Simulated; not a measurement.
# Sn2C (model cell, started as antifluorite): phonons and vibrational spectra, part 2 of 2

Aim: the vibrations of Sn2C (model cell, started as antifluorite), their spectra, and whether the structure is stable.

DFT PBEsol, scalar-relativistic, plane waves, PAW.

So far. Step 4 (Relaxing to small forces for the phonons): The forces vanish by symmetry and the pressure is 0.003 GPa, within the tolerances set. The cell now holds 20.41 Å³/atom. Step 5 (Zone-centre response): Before it was imposed, the acoustic sum rule was missed by 4.5e-5 eV/Å². Small misses are needed for a sound result but don't prove that mesh and cutoff are converged. The lowest optical mode is imaginary, 89.3i cm⁻¹, so the energy falls along it. The relaxed cell has a = 6.256 Å (conventional setting).

The structure was built from a prototype and need not be the compound's stable phase.

**6. Phonons on a q mesh (continued)**

Frequencies (cm⁻¹) solved at each irreducible wavevector; negative means imaginary. Frequencies by wavevector, by row:

```csv
q in reciprocal lattice units,star,mode 1,mode 2,mode 3,mode 4,mode 5,mode 6,mode 7,mode 8,mode 9
0 0 0,1,-89.3,-89.3,-89.3,0,0,0,125.6,125.6,125.6
0 0 0.25,8,-130.2,-130.2,-110.3,44.9,44.9,62.5,113.8,113.8,114.5
0 0 -0.5,4,-263.4,-187.8,-187.8,83.1,83.1,85.4,89.2,89.2,102.4
0 0.25 0.25,6,-174.8,-174.8,-153.4,-25.3,-25.3,82.2,99.7,128.8,128.8
0 0.25 -0.5,24,-264.9,-210.1,-156.9,-3.5,39.1,44.6,117.7,118.1,127.7
0 0.25 -0.25,12,-202.8,-167.1,-149.4,-38.3,84.4,84.5,92.1,95.7,130.8
0 -0.5 -0.5,3,-236.1,-236.1,-189,-50.1,-30.6,-30.6,128.1,128.1,139.1
0.25 -0.5 -0.25,6,-230.2,-224.7,-224.7,-56.4,-28.9,84.5,84.5,134.1,136.9
```

Interpolated from a 4×4×4 q mesh. The phonon branches at the labelled points (cm⁻¹):

```csv
point,branch 1,branch 2,branch 3,branch 4,branch 5,branch 6,branch 7,branch 8,branch 9
Γ,-89,-89,-89,0,0,0,126,126,126
halfway,-175,-175,-153,-25,-25,82,100,129,129
X,-236,-236,-189,-50,-31,-31,128,128,139
halfway,-243,-233,-192,-52,-18,-16,125,126,139
U,-251,-216,-196,-52,38,38,118,119,137
jump to K,-251,-216,-196,-52,38,38,118,119,137
halfway,-144,-137,-135,-28,71,80,101,103,127
Γ,-89,-89,-89,0,0,0,126,126,126
halfway,-130,-130,-110,45,45,62,114,114,114
L,-263,-188,-188,83,83,85,89,89,102
halfway,-270,-190,-170,1,42,87,88,118,127
W,-230,-225,-225,-56,-29,84,84,134,137
halfway,-241,-234,-198,-54,-29,38,116,130,139
X,-236,-236,-189,-50,-31,-31,128,128,139
```

Tetrahedra on a 20×20×20 mesh, mean over bins of 5 cm-1. Interpolated from a 4×4×4 q mesh. Table of phonon density of states by wavenumber; read off at these points:

wavenumber (cm⁻¹), phonon density of states (1/cm⁻¹/cell) and a bar:
```
     -272      0.000 
     -258      0.016 ####
     -242      0.019 #####
     -232      0.018 ####
     -218      0.014 ####
     -202      0.018 ####
     -188      0.032 ########
     -172      0.025 ######
     -158      0.022 ######
     -148      0.020 #####
     -132      0.013 ###
     -118      0.006 ##
     -102      0.004 #
      -88      0.003 #
      -72      0.000 
      -62      0.000 
      -48      0.018 #####
      -32      0.015 ####
      -28      0.028 #######
      -18      0.017 ####
       -2      0.011 ###
       12      0.011 ###
       22      0.014 ####
       38      0.022 ######
       52      0.027 #######
       68      0.031 ########
       82      0.044 ###########
       98      0.046 ############
      108      0.050 #############
      122      0.082 #####################
      128      0.118 ##############################
      138      0.030 ########
```

The partial phonon density of states has structure finer than the step of the table below, so its rows give means over 20 cm⁻¹, whole bins alone (the curve runs from -281 to 153 cm⁻¹). Peaks (cm⁻¹: height): C -248.1: 0.0226, -215.3: 0.0182, -190.7: 0.0296, -174.3: 0.0286, -158.0: 0.0275, -144.3: 0.0233; Sn -26.9: 0.0292, 126.0: 0.101.

Phonopy on the run's constants, 15x15x15 mesh, Gaussian sigma 3.1 cm-1. Interpolated from a 4×4×4 q mesh. Partial phonon density of states against wavenumber; means over each step; values in 1/cm⁻¹/cell:

```csv
wavenumber (cm⁻¹),C,Sn
-260,0.0150,2.0e-5
-240,0.0185,3.1e-5
-220,0.0155,2.5e-5
-200,0.0205,7.1e-5
-180,0.0258,1.2e-4
-160,0.0226,1.7e-4
-140,0.0179,1.5e-4
-120,0.00704,9.7e-5
-100,0.00368,9.4e-5
-80,0.00149,5.7e-5
-60,1.5e-5,0.00479
-40,6.6e-6,0.0172
-20,3.6e-5,0.0229
0,2.1e-5,0.00468
20,3.9e-5,0.0149
40,5.7e-5,0.0231
60,7.9e-5,0.0295
80,9.7e-5,0.0355
100,1.3e-4,0.0451
120,3.0e-4,0.0752
140,6.6e-5,0.0262
```

Symmetry leaves 8 wavevectors to solve. The lowest mode among them, the acoustic zeros apart, lies at q = (0, 0.25, -0.5) and is imaginary, 264.9i cm⁻¹, so the energy falls along it. Between them the interpolated path dips to 270i cm⁻¹.

**7. Isotope substitution, element C, natural mass 12.011 amu**

An isotope changes the mass and not the force constants, so no new electronic calculation is needed; the shifts show which modes move this element.

The same force constants with the mass of C changed from 12.011 to 13.003 u (phonopy, no LO-TO term). Both lists are sorted by frequency; levels can cross, so a row need not hold one and the same mode. Modes under 3 cm⁻¹ are left out. Isotope shifts, by row:

```csv
q,rank,natural mass (cm⁻¹),changed mass (cm⁻¹)
0 0 0,1,-89.26,-85.96
0 0 0,2,-89.26,-85.96
0 0 0,3,-89.26,-85.96
0 0 0,7,125.6,125.6
0 0 0,8,125.6,125.6
0 0 0,9,125.6,125.6
0 0 0.25,1,-130.2,-125.2
0 0 0.25,2,-130.2,-125.2
0 0 0.25,3,-110.3,-106
0 0 0.25,4,44.94,44.94
0 0 0.25,5,44.94,44.94
0 0 0.25,6,62.52,62.52
0 0 0.25,7,113.8,113.7
0 0 0.25,8,113.8,113.7
0 0 0.25,9,114.5,114.4
0 0 -0.5,1,-263.4,-253.2
0 0 -0.5,2,-187.8,-180.5
0 0 -0.5,3,-187.8,-180.5
0 0 -0.5,4,83.07,83.07
0 0 -0.5,5,83.07,83.07
0 0 -0.5,6,85.37,85.37
0 0 -0.5,7,89.17,89.17
0 0 -0.5,8,89.17,89.17
0 0 -0.5,9,102.4,102.4
0 0.25 0.25,1,-174.8,-168
0 0.25 0.25,2,-174.8,-168
0 0.25 0.25,3,-153.4,-147.5
0 0.25 0.25,4,-25.32,-25.32
0 0.25 0.25,5,-25.32,-25.32
0 0.25 0.25,6,82.19,82.19
0 0.25 0.25,7,99.71,99.7
0 0.25 0.25,8,128.8,128.7
0 0.25 0.25,9,128.8,128.7
```

A mode of this element alone would shift by -3.89 %. The highest zone-centre frequency without the field goes from 125.6 to 125.6 cm⁻¹ (+0.0 %).

**8. Another isotope, element Sn, natural mass 118.71 amu**

The same for Sn, from 118.71 to 123.91 u.

A mode of this element alone would shift by -2.12 %. The highest zone-centre frequency without the field goes from 125.6 to 122.9 cm⁻¹ (-2.1 %).

**9. Outcome**

```json
{
  "space group after relaxation (within 0.01 Å)": "Fm-3m",
  "volume per atom": "20.4 Å³",
  "electronic character": "no gap on this mesh",
  "highest optical mode at the zone centre (no LO-TO term)": "126 cm⁻¹",
  "lowest optical zone-centre mode": "-89.3 cm⁻¹",
  "lowest mode on the q mesh (acoustic modes at Γ apart)": "-265 cm⁻¹",
  "highest frequency on the path or at a solved wavevector": "139 cm⁻¹",
  "imaginary modes on the 4×4×4 q mesh": "yes"
}
```

Modes are clearly imaginary (beyond 10i cm⁻¹) at 8 of the 8 irreducible wavevectors, most at q = (0, 0.25, -0.5) (264.9i cm⁻¹), so this structure is not a minimum of the energy. The optical modes at Γ span -89 to 126 cm⁻¹ (negative means imaginary). The highest mode in this list at Γ, 125.6 cm⁻¹, is mostly motion of Sn (100 % of the kinetic energy). With no gap, or one that is small against the smearing, the frequencies hang on the k mesh and the smearing, most of all near Kohn anomalies. Spin-orbit coupling is left out, which can matter for the heavy elements here. The starting cell was built on a prototype and not taken from a measurement, so the phase need not exist. These are harmonic frequencies at zero temperature: anharmonic shifts, linewidths and thermal expansion are left out.

Measured cost of this study's runs, whether or not they are used above (PBEsol, Sn2C, cutoff 420 eV), all on 4 threads of Arm Neoverse V2, shared host:

| run | atoms | k-mesh | q-mesh | runs | wall time |
| --- | --- | --- | --- | --- | --- |
| SCF | 3 | 6×6×6 | – | 1 | 0.44 s |
| cell relaxation | 3 | 6×6×6 | – | 1 | 2.7 s |
| cell relaxation | 3 | 12×12×12 | – | 2 | 3 to 6 s each |
| DFPT phonons | 3 | 12×12×12 | – | 1 | 16 s |
| DFPT phonons | 3 | 12×12×12 | 4×4×4 | 1 | 9.4 min |
| SCF | 12 | 8×6×8 | – | 8 | 26 to 30 s each |
| SCF | 6 | 12×12×12 | – | 8 | 13 to 16 s each |
| cell relaxation | 6 | 12×12×12 | – | 2 | 51 s to 6.5 min each |

[Logs are printed without paths, hosts, clocks, repeated set-up lines and the standing remarks that a program may print on its own settings, such as how far it seeks lower states.]

[Hosts, paths, dates, database ids (printed as entryN), source tags and the programs' standing remarks are cut or masked in the printed files.]
